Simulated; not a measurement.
## PtSeS monolayer, Janus under biaxial strain in the plane of the sheet

Wanted: the shifts of the zone-centre modes of PtSeS monolayer, Janus with strain.

Program: an electronic-structure code. Level of theory: DFT PBEsol, scalar-relativistic, plane waves, PAW; PAW set soft_1. Results are calculated unless marked as measured.

**1. Set-up**

The cell holds 3 atoms: 1 Pt, 1 S and 1 Se. Its edges and angles: a = 3.650 Å, b = 3.650 Å, c = 30.000 Å, α = 90.0°, β = 90.0°, γ = 120.0°. Vacuum lies along c. The height across the vacuum is the one that the program set for its solve, not the one typed.

**2. A rough relaxation first**

A rough relaxation comes first, because large forces or stress need no tight tolerances yet. The program lengthens the typed cell of 20.0 Å along the normal to 30.0 Å, as its cut-off of the electrostatics needs, and moves no atom.

Contents of input.yaml:

```yaml
crystal:
  lattice:
    - [3.65, 0.0, 0.0]
    - [-1.825, 3.16099, 0.0]
    - [0.0, 0.0, 20.0]
  atoms:
    - { symbol: Pt, position: [0.0, 0.0, 0.5] }
    - { symbol: S, position: [0.333333, 0.666667, 0.575] }
    - { symbol: Se, position: [0.666667, 0.333333, 0.42] }
  periodic: [true, true, false]
kpoints:
  mp_grid: { grid: [6, 6, 1] }
hamiltonian:
  xc: pbesol
  pseudopotentials: { kind: paw, paw: { folder: soft_1 }, xc_functional: pbe }
scf:
  occupations: { method: gaussian, width: 0.1 }
output:
  forces: true
  stress: true
  eigenvalues: true
relax:
  adjacent_minimum: "off"
  f_tol: 0.05
  max_steps: 80
  cell: { stress_2d_tol: 0.02 }
```

On the command line:

```sh
$ dft run input.yaml --threads 4 --pin off --max-ram 16384MiB --backend cpu --events-out ev --progress --plain --runs-dir out
```

Numbers of over 12 decimals in the logs are rounded to 6 here.

Log:

```text
[...]
F+E_penalty+E_count = -18695.60071576 eV   max|allowed force component| = 2.587e-3 eV/Å   (the final SCF, on the basis selected at the relaxed cell)
  cell:  # Å, volume = 340.0218 Å³
    - [3.617658, 0.0, 0]
    - [-1.808829, 3.132983, 0]
    - [0, 0, 30.0]
  atoms:
    - { symbol: Pt, position: [1.0990821342180623e-19, 0, 0.333695] }
    - { symbol: S, position: [0.333333, 0.666667, 0.373387] }
    - { symbol: Se, position: [0.666667, 0.333333, 0.289585] }
[key lines of the parts left out:]
SCF converged after 10 iterations
Free energy (F): -18695.600716 eV
Fermi energy:    -5.148018 eV
P = ½ c Tr σ = -0.0003 N/m
```

The job ended after 11 s (4 threads of Arm Neoverse V2, shared host; peak memory 0.64 GiB).

Step by step:

| step | energy less that of the first step (eV) | largest force component (eV/Å) | volume (Å³) |
| --- | --- | --- | --- |
| 1 | 0.0000 | 2.9513 | 346.13 |
| 2 | -0.8820 | 1.2604 | 341.22 |
| 3 | -0.9750 | 0.5872 | 336.75 |
| 4 | -1.0005 | 0.0574 | 340.18 |
| 5 | -1.0008 | 0.0026 | 340.02 |
| 6* | -1.0005 | 0.0026 | 340.02 |

Relaxation steps marked * repeat the geometry before them on a plane-wave basis chosen anew for their cell, so energy and pressure can jump there.

Forces are held to the 6 operations that the run works with; a distortion that breaks them can't arise in this run.

```
cell as run  before  after  change
      a (Å)   3.650  3.618  -0.9 %
      b (Å)   3.650  3.618  -0.9 %
```

The atoms that moved most (Å, along periodic axes as changes of fractional coordinates times the final cell, across vacuum about the mean position):

```csv
atom,dx,dy,dz,length
S2,0.000,0.000,-0.298,0.298
Se3,0.000,0.000,0.288,0.288
Pt1,0.000,0.000,0.011,0.011
```

The relaxed structure:

```
Pt S Se
1.0
     3.61766    0.00000    0.00000
    -1.80883    3.13298    0.00000
     0.00000    0.00000   30.00000
Pt S Se
1 1 1
Direct
  0.00000 0.00000 0.33369
  0.33333 0.66667 0.37339
  0.66667 0.33333 0.28958
```

A gap read on the k-mesh alone can miss the band edges.

This step gave:

```yaml
gap_on_the_k_mesh: 1.692 eV
area_per_atom: 3.778 Å²
```

The relaxation ends with a largest force component of 0.0026 eV/Å.

**3. Bringing the structure to rest**

Harmonic phonons are second derivatives at a point where the forces vanish, and they are wanted at zero stress, so atoms and cell are relaxed first.

Contents of input.yaml:

```yaml
crystal:
  lattice:
    - [3.617657544, 0.0, 0.0]
    - [-1.808828772, 3.1329833353, 0.0]
    - [0.0, 0.0, 30.0]
  atoms:
    - { symbol: Pt, position: [0.0, 0.0, 0.3336946705] }
    - { symbol: S, position: [0.3333333333, 0.6666666667, 0.3733870148] }
    - { symbol: Se, position: [0.6666666667, 0.3333333333, 0.2895849814] }
  periodic: [true, true, false]
kpoints:
  mp_grid: { grid: [9, 9, 1] }
hamiltonian:
  xc: pbesol
  pseudopotentials: { kind: paw, paw: { folder: soft_1 }, xc_functional: pbe }
scf:
  occupations: { method: gaussian, width: 0.02 }
output:
  forces: true
  stress: true
  eigenvalues: true
  write_density: true
  write_potential: true
  elf: true
  volumetric_format: npy
relax:
  adjacent_minimum: "off"
  f_tol: 0.005
  max_steps: 80
  cell: { stress_2d_tol: 0.02 }
```

Log:

```text
[...]
Crystal: 3 atoms, lattice volume = 340.022 Å³
Basis set: ecut = 420 eV, 6581 PW (Γ), exchange–correlation on 50×50×432 points (8 copies of the dense FFT grid, shifted against one another)
Bands: 24, of which v1, the nominal top of the filled ones, is band 20 counted from 1 (19 counted from 0)
Symmetry: 6 space group operations
[...]
k-points: 12 of 81 (time reversal used)
[...]
SCF iter   1: F=—  HF=-18696.725228 eV  |F-HF|=—  |Δ(HF+E_count)|=         —  Δρ=3.78e-2  dr2=5.72e0  ethr=3.10e-3  ⟨swp⟩=16.5  Hψ=2376  notcnv=0
[...]
SCF iter  10: F=-18695.600397 eV  HF=-18695.600397 eV  |F-HF|=4.57e-8  |Δ(HF+E_count)|=   5.88e-7  Δρ=3.35e-6  dr2=7.96e-8  ethr=2.50e-10  ⟨swp⟩=20.5  Hψ=3581  notcnv=0
SCF 1 converged in 10 iterations: F = -18695.600397 eV  dr2 = 7.96e-8
[...]
relax step   1: F+E_penalty+E_count = -18695.60039665 eV  Δ(F+E_penalty+E_count) = +0.000e0 eV  max|allowed force component| = 1.387e-2 eV/Å  Δτ_max = 0.0000 Å  P = -0.017 N/m  Ω = 340.022 Å³  fix = [c, alpha, beta]  reactions: c -0.000 N/m  (10 SCF iters, dr2 threshold 1.00e-7 eV, accepted)
Crystal: 3 atoms, lattice volume = 339.725 Å³
Basis set: ecut = 420 eV, 6569 PW (Γ), exchange–correlation on 50×50×432 points (8 copies of the dense FFT grid, shifted against one another)
[...]
SCF iter   8: F=-18695.600431 eV  HF=-18695.600431 eV  |F-HF|=4.51e-10  |Δ(HF+E_count)|=  2.55e-11  Δρ=3.03e-7  dr2=5.51e-10  ethr=3.01e-11  ⟨swp⟩=15.6  Hψ=2581  notcnv=0
SCF 2 converged in 8 iterations: F = -18695.600431 eV  dr2 = 5.51e-10
relax step   2: F+E_penalty+E_count = -18695.60043059 eV  Δ(F+E_penalty+E_count) = -3.393e-5 eV  max|allowed force component| = 7.925e-3 eV/Å  Δτ_max = 0.0025 Å  P = -0.026 N/m  Ω = 339.725 Å³  energy of the carried Pulay correction = +1.364e-5 eV  fix = [c, alpha, beta]  reactions: c -0.000 N/m  (8 SCF iters, dr2 threshold 1.20e-8 eV, accepted)
Crystal: 3 atoms, lattice volume = 339.722 Å³
[...]
SCF iter   5: F=-18695.600435 eV  HF=-18695.600435 eV  |F-HF|=9.28e-10  |Δ(HF+E_count)|=   3.09e-9  Δρ=1.16e-6  dr2=3.73e-9  ethr=9.81e-12  ⟨swp⟩=12.8  Hψ=2784  notcnv=0
SCF 3 converged in 5 iterations: F = -18695.600435 eV  dr2 = 3.73e-9
relax step   3: F+E_penalty+E_count = -18695.60043521 eV  Δ(F+E_penalty+E_count) = -4.626e-6 eV  max|allowed force component| = 6.960e-4 eV/Å  Δτ_max = 0.0006 Å  P = -0.004 N/m  Ω = 339.722 Å³  energy of the carried Pulay correction = +1.377e-5 eV  fix = [c, alpha, beta]  reactions: c -0.000 N/m  (5 SCF iters, dr2 threshold 3.93e-9 eV, accepted)
[...]
SCF iter   9: F=-18695.600419 eV  HF=-18695.600419 eV  |F-HF|=9.46e-11  |Δ(HF+E_count)|=  2.91e-11  Δρ=1.38e-8  dr2=3.92e-13  ethr=1.00e-12  ⟨swp⟩=8.8  Hψ=1864  notcnv=0
SCF 4 converged in 9 iterations: F = -18695.600419 eV  dr2 = 3.92e-13
relax step   4: F+E_penalty+E_count = -18695.60041875 eV  Δ(F+E_penalty+E_count) = +1.646e-5 eV  max|allowed force component| = 7.109e-4 eV/Å  Δτ_max = 0.0000 Å  P = -0.004 N/m  Ω = 339.722 Å³  fix = [c, alpha, beta]  reactions: c -0.000 N/m  stress off target by 4.42e-3 N/m on what of the cell is left free  SCF on the basis re-selected at this cell (its energy is not comparable with the rows above)  (9 SCF iters)
[...]
WARN: The output density's exchange-correlation potential varies sharply where the density is thin. Do not read a vacuum level from v_tot or v_xc, or from such a field of the output density. On a cell that repeats whose density bears no net charge and no dipole along the vacuum's axis use v_es (v_loc + v_h of the components); under efield.dipole_correction with no amplitude use v_es + v_field, which holds any externa [...]
SCF converged after 9 iterations
Free energy (F): -18695.600419 eV
[...]
Internal energy: -18695.600419 eV  (E = F + TS)
E sigma→0 (E₀):  -18695.600419 eV
Fermi energy:    -5.219311 eV
[...]
--- Forces (eV/Å), atoms counted from 1 ---
  atom   1  Pt    -0.00000000     0.00000000    -0.00031193
  atom   2  S     -0.00000000     0.00000000    -0.00039873
  atom   3  Se     0.00000000    -0.00000000     0.00071103
  max |Σ_I F_I| component: 3.76e-7 eV/Å
--- 2D stress c σ (N/m, compression-positive) ---
       -0.004418      -0.000000      -0.000000
       -0.000000      -0.004418      -0.000000
       -0.000000      -0.000000      -0.000000
  P = ½ c Tr σ = -0.0044 N/m
--- Band table (eV; the first three rows and the last of 12) ---
  k-point 0: bands = [... 16 lower, -7.1947, -6.5941, -6.1457, -6.1457, -2.8255, -2.8255, -1.1476, -0.4200]
  k-point 1: bands = [... 16 lower, -7.5910, -6.5389, -6.1200, -6.0151, -3.6171, -3.0315, -0.8011, -0.0248]
  k-point 2: bands = [... 16 lower, -8.1470, -6.4731, -6.2973, -6.0805, -4.4620, -3.2742, -0.1581, 0.1588]
  k-point 11: bands = [... 16 lower, -8.7661, -8.2346, -7.0404, -6.7608, -4.3034, -3.7922, 0.4731, 2.4641]
--- Relaxed structure (3 steps of the walk, 3 accepted, 1 SCFs on fresh bases) ---
[...]
cell:  # Å, volume = 339.7223 Å³
    - [3.616064, 0.0, 0]
    - [-1.808032, 3.131603, 0]
    - [0, 0, 30.0]
  atoms:
    - { symbol: Pt, position: [0, 0, 0.333708] }
    - { symbol: S, position: [0.333333, 0.666667, 0.373438] }
    - { symbol: Se, position: [0.666667, 0.333333, 0.289521] }
```

Run time: 12 s. Hardware: 4 threads; peak memory 0.66 GiB; 46 s of CPU time.

Little changed from the start: no atom moved by 0.005 Å and no cell edge by 0.1 %.

Numbers from this step:

* gap on the k-mesh: 1.515 eV
* area per atom: 3.775 Å²

Valence density in the ac plane at fractional y = 0.333, with atoms of Se within 0.2 Å of it. It is the smooth field of the valence electrons, not physical close to the nuclei.

Values in e/Å³, 24 rows by 14 columns, each cell a mean:
```
 0  0  0  0  0  0  0  0  0  0  0  0  0  0
 0  0  0  0  0  0  0  0  0  0  0  0  0  0
 0  0  0  0  0  0  0  0  0  0  0  0  0  0
 0  0  0  0  0  0  0  0  0  0  0  0  0  0
 0  0  0  0  0  0  0  0  0  0  0  0  0  0
 0  0  0  0  0  0  0  0  0  0  0  0  0  0
 0  0  0  0  0  0  0  0  0  0  0  0  0  0
 0  0  0  0  0  0  0  0  0  0  0  0  0  0
 0  0  0  0  0  0  0  0  0  0  0  0  0  0
 0  0  0  0  0  0  0  0  0  0  0  0  0  0
 0  0  0  0  0  0  0  0  0  0  0  0  0  0
 0  0  0  0  0  0  0  0  0  0  0  0  0  0
 0  0  0  0  0  0  0  0  0  0  0  0  0  0
 0  0  0  0  0  0  0  0  0  0  0  0  0  0
 0  0  0  0  0  0  0  0  0  0  0  0  0  0
 0  1  1  1  0  0  0  0  0  0  0  0  0  0
 0  0  0  0  0  0  1  1  6 13  9  2  1  0
 0  0  0  0  0  0  0  1  5 10  8  2  1  0
 0  0  0  0  0  0  0  0  0  0  0  0  0  0
 0  0  0  0  0  0  0  0  0  0  0  0  0  0
 0  0  0  0  0  0  0  0  0  0  0  0  0  0
 0  0  0  0  0  0  0  0  0  0  0  0  0  0
 0  0  0  0  0  0  0  0  0  0  0  0  0  0
 0  0  0  0  0  0  0  0  0  0  0  0  0  0
```
Columns run along a (3.6 Å), rows up along c (30.0 Å). Atoms in or near the plane, at fractional coordinates: Se at (0.67, 0.29).

Electrostatic potential energy in the ac plane at fractional y = 0.333, with atoms of Se within 0.2 Å of it. With pseudopotentials it is smooth inside the atoms' cores, unlike the true potential.

Ten even steps from '0' (-11 eV) to '9' (0 eV), each cell a mean:
```
99999999999999
99999999999999
99999999999999
99999999999999
99999999999999
99999999999999
99999999999999
99999999999999
99999999999999
99999999999999
99999999999999
99999999999999
99999999999999
99999999999999
66556788899887
20002467777765
33333200232001
67887421232013
99999988888889
99999999999999
99999999999999
99999999999999
99999999999999
99999999999999
```
Columns run along a (3.6 Å; values clipped at the 3rd and 97th percentile), rows up along c (30.0 Å). Atoms in or near the plane, at fractional coordinates: Se at (0.67, 0.29).

ELF in the ac plane at fractional y = 0.333, with atoms of Se within 0.2 Å of it. It is the smooth field of the valence electrons, not physical close to the nuclei.

Values, 24 rows by 14 columns, each cell a mean:
```
0.00 0.00 0.00 0.00 0.00 0.00 0.00 0.00 0.00 0.00 0.00 0.00 0.00 0.00
0.00 0.00 0.00 0.00 0.00 0.00 0.00 0.00 0.00 0.00 0.00 0.00 0.00 0.00
0.00 0.00 0.00 0.00 0.00 0.00 0.00 0.00 0.00 0.00 0.00 0.00 0.00 0.00
0.00 0.00 0.00 0.00 0.00 0.00 0.00 0.00 0.00 0.00 0.00 0.00 0.00 0.00
0.00 0.00 0.00 0.00 0.00 0.00 0.00 0.00 0.00 0.00 0.00 0.00 0.00 0.00
0.00 0.00 0.00 0.00 0.00 0.00 0.00 0.00 0.00 0.00 0.00 0.00 0.00 0.00
0.00 0.00 0.00 0.00 0.00 0.00 0.00 0.00 0.00 0.00 0.00 0.00 0.00 0.00
0.00 0.00 0.00 0.00 0.00 0.00 0.00 0.00 0.00 0.00 0.00 0.00 0.00 0.00
0.00 0.00 0.00 0.00 0.00 0.00 0.00 0.00 0.00 0.00 0.00 0.00 0.00 0.00
0.00 0.00 0.00 0.00 0.00 0.00 0.00 0.00 0.00 0.00 0.00 0.00 0.00 0.00
0.00 0.00 0.00 0.00 0.00 0.00 0.00 0.00 0.00 0.00 0.00 0.00 0.00 0.00
0.00 0.00 0.00 0.00 0.00 0.00 0.00 0.00 0.00 0.00 0.00 0.00 0.00 0.00
0.00 0.01 0.01 0.01 0.00 0.00 0.00 0.00 0.00 0.00 0.00 0.00 0.00 0.00
0.12 0.18 0.21 0.19 0.15 0.08 0.03 0.01 0.00 0.00 0.00 0.01 0.02 0.05
0.49 0.61 0.66 0.64 0.54 0.38 0.19 0.07 0.02 0.01 0.01 0.04 0.12 0.28
0.37 0.43 0.46 0.45 0.40 0.31 0.21 0.14 0.11 0.10 0.10 0.12 0.18 0.26
0.38 0.29 0.27 0.27 0.34 0.49 0.61 0.61 0.49 0.40 0.44 0.58 0.63 0.55
0.44 0.17 0.07 0.11 0.32 0.62 0.77 0.79 0.72 0.67 0.69 0.77 0.79 0.71
0.10 0.03 0.01 0.02 0.06 0.20 0.38 0.50 0.58 0.60 0.59 0.53 0.43 0.28
0.00 0.00 0.00 0.00 0.00 0.01 0.02 0.03 0.05 0.05 0.05 0.04 0.02 0.01
0.00 0.00 0.00 0.00 0.00 0.00 0.00 0.00 0.00 0.00 0.00 0.00 0.00 0.00
0.00 0.00 0.00 0.00 0.00 0.00 0.00 0.00 0.00 0.00 0.00 0.00 0.00 0.00
0.00 0.00 0.00 0.00 0.00 0.00 0.00 0.00 0.00 0.00 0.00 0.00 0.00 0.00
0.00 0.00 0.00 0.00 0.00 0.00 0.00 0.00 0.00 0.00 0.00 0.00 0.00 0.00
```
Columns run along a (3.6 Å), rows up along c (30.0 Å). Atoms in or near the plane, at fractional coordinates: Se at (0.67, 0.29).

**4. Tight relaxation**

Phonons need small forces and stress, so the relaxation is finished with tight tolerances on 9×9×1 k points.

input.yaml, the sections that differ from step 3:

```yaml
crystal:
  lattice:
    - [3.6160635727, 0.0, 0.0]
    - [-1.8080317863, 3.1316029157, 0.0]
    - [0.0, 0.0, 30.0]
  atoms:
    - { symbol: Pt, position: [0.0, 0.0, 0.3337084217] }
    - { symbol: S, position: [0.3333333333, 0.6666666667, 0.3734376952] }
    - { symbol: Se, position: [0.6666666667, 0.3333333333, 0.2895205498] }
  periodic: [true, true, false]
scf:
  occupations: { method: fixed }
relax:
  adjacent_minimum: "off"
  f_tol: 0.001
  max_steps: 60
  cell: { stress_2d_tol: 0.002 }
# kpoints, hamiltonian, output: as in step 3
```

Log:

```text
[...]
Crystal: 3 atoms, lattice volume = 339.722 Å³
Basis set: ecut = 420 eV, 6569 PW (Γ), exchange–correlation on 50×50×432 points (8 copies of the dense FFT grid, shifted against one another)
Bands: 24, of which v1, the nominal top of the filled ones, is band 20 counted from 1 (19 counted from 0)
Symmetry: 6 space group operations
[...]
k-points: 12 of 81 (time reversal used)
[...]
--- Relaxed structure (2 steps of the walk, 2 accepted, 1 SCFs on fresh bases) ---
[...]
cell:  # Å, volume = 339.7069 Å³
    - [3.615982, -2.886696136640593e-11, 0]
    - [-1.807991, 3.131532, 0]
    - [0, 0, 30.0]
  atoms:
    - { symbol: Pt, position: [0, 0, 0.333708] }
    - { symbol: S, position: [0.333333, 0.666667, 0.373438] }
    - { symbol: Se, position: [0.666667, 0.333333, 0.289521] }
[key lines of the parts left out:]
SCF converged after 11 iterations
Free energy (F): -18695.600418 eV
Fermi energy:    -5.976648 eV
P = ½ c Tr σ = 0.0004 N/m
```

Wall time 9.7 s (4 threads); peak memory 0.65 GiB; 36 s of CPU time.

Little changed from the start: no atom moved by 0.005 Å and no cell edge by 0.1 %.

Valence density in the ac plane at fractional y = 0.000, with atoms of Pt within 0.2 Å of it. It is the smooth field of the valence electrons, not physical close to the nuclei.

Ten steps, logarithmic in the rise over the least value, from '_' (0.00 × 1e0 e/Å³) to '@' (6.42 × 1e0 e/Å³), each cell a mean:
```
____________________________
____________________________
____________________________
____________________________
____________________________
____________________________
____________________________
____________________________
____________________________
____________________________
____________________________
____________________________
____________________________
____________________________
::::..::::::------::::::..::
@@@@%%**==--------====##%%@@
@@%%##++==--------====**##%%
........::::------::::......
____________________________
____________________________
____________________________
____________________________
____________________________
____________________________
```
Columns run along a (3.6 Å), rows up along c (30.0 Å). Atoms in or near the plane, at fractional coordinates: Pt at (0.00, 0.33).

Electrostatic potential energy in the ac plane at fractional y = 0.000, with atoms of Pt within 0.2 Å of it. With pseudopotentials it is smooth inside the atoms' cores, unlike the true potential.

Ten even steps from '_' (-16 eV) to '@' (0 eV), each cell a mean:
```
@@@@@@@@@@@@@@@@@@@@@@@@@@@@
@@@@@@@@@@@@@@@@@@@@@@@@@@@@
@@@@@@@@@@@@@@@@@@@@@@@@@@@@
@@@@@@@@@@@@@@@@@@@@@@@@@@@@
@@@@@@@@@@@@@@@@@@@@@@@@@@@@
@@@@@@@@@@@@@@@@@@@@@@@@@@@@
@@@@@@@@@@@@@@@@@@@@@@@@@@@@
@@@@@@@@@@@@@@@@@@@@@@@@@@@@
@@@@@@@@@@@@@@@@@@@@@@@@@@@@
@@@@@@@@@@@@@@@@@@@@@@@@@@@@
@@@@@@@@@@@@@@@@@@@@@@@@@@@@
@@@@@@@@@@@@@@@@@@@@@@@@@@@@
@@@@@@@@@@@@@@@@@@@@@@@@@@@@
@@@@@@@@@@@@@@@@@@@@@@@@@@@@
%%%%%%%%%%####**####%%%%%%%%
______..==********++--..____
......::==++++++++++==::....
%%%%%%%%####**++**####%%%%%%
@@@@@@@@@@@@@@@@@@@@@@@@@@@@
@@@@@@@@@@@@@@@@@@@@@@@@@@@@
@@@@@@@@@@@@@@@@@@@@@@@@@@@@
@@@@@@@@@@@@@@@@@@@@@@@@@@@@
@@@@@@@@@@@@@@@@@@@@@@@@@@@@
@@@@@@@@@@@@@@@@@@@@@@@@@@@@
```
Columns run along a (3.6 Å; values clipped at the 3rd and 97th percentile), rows up along c (30.0 Å). Atoms in or near the plane, at fractional coordinates: Pt at (0.00, 0.33).

ELF in the ac plane at fractional y = 0.000, with atoms of Pt within 0.2 Å of it. It is the smooth field of the valence electrons, not physical close to the nuclei.

Ten even steps from '0' (0.00) to '9' (0.67), each cell a mean:
```
00000000000000
00000000000000
00000000000000
00000000000000
00000000000000
00000000000000
00000000000000
00000000000000
00000000000000
00000000000000
00000000000000
00000000000000
00000000000000
00001233210000
11135799974211
87654555554567
76555666665567
11136899975211
00001233321000
00000000000000
00000000000000
00000000000000
00000000000000
00000000000000
```
Columns run along a (3.6 Å), rows up along c (30.0 Å). Atoms in or near the plane, at fractional coordinates: Pt at (0.00, 0.33).

The largest force component left is 0.41 meV/Å, within the tolerances set.

(Part 1 of 2 ends here.)

[Logs are printed without paths, hosts, clocks, repeated set-up lines and the standing remarks that a program may print on its own settings, such as how far it seeks lower states.]

[Hosts, paths, dates, database ids (printed as entryN), source tags and the programs' standing remarks are cut or masked in the printed files.]
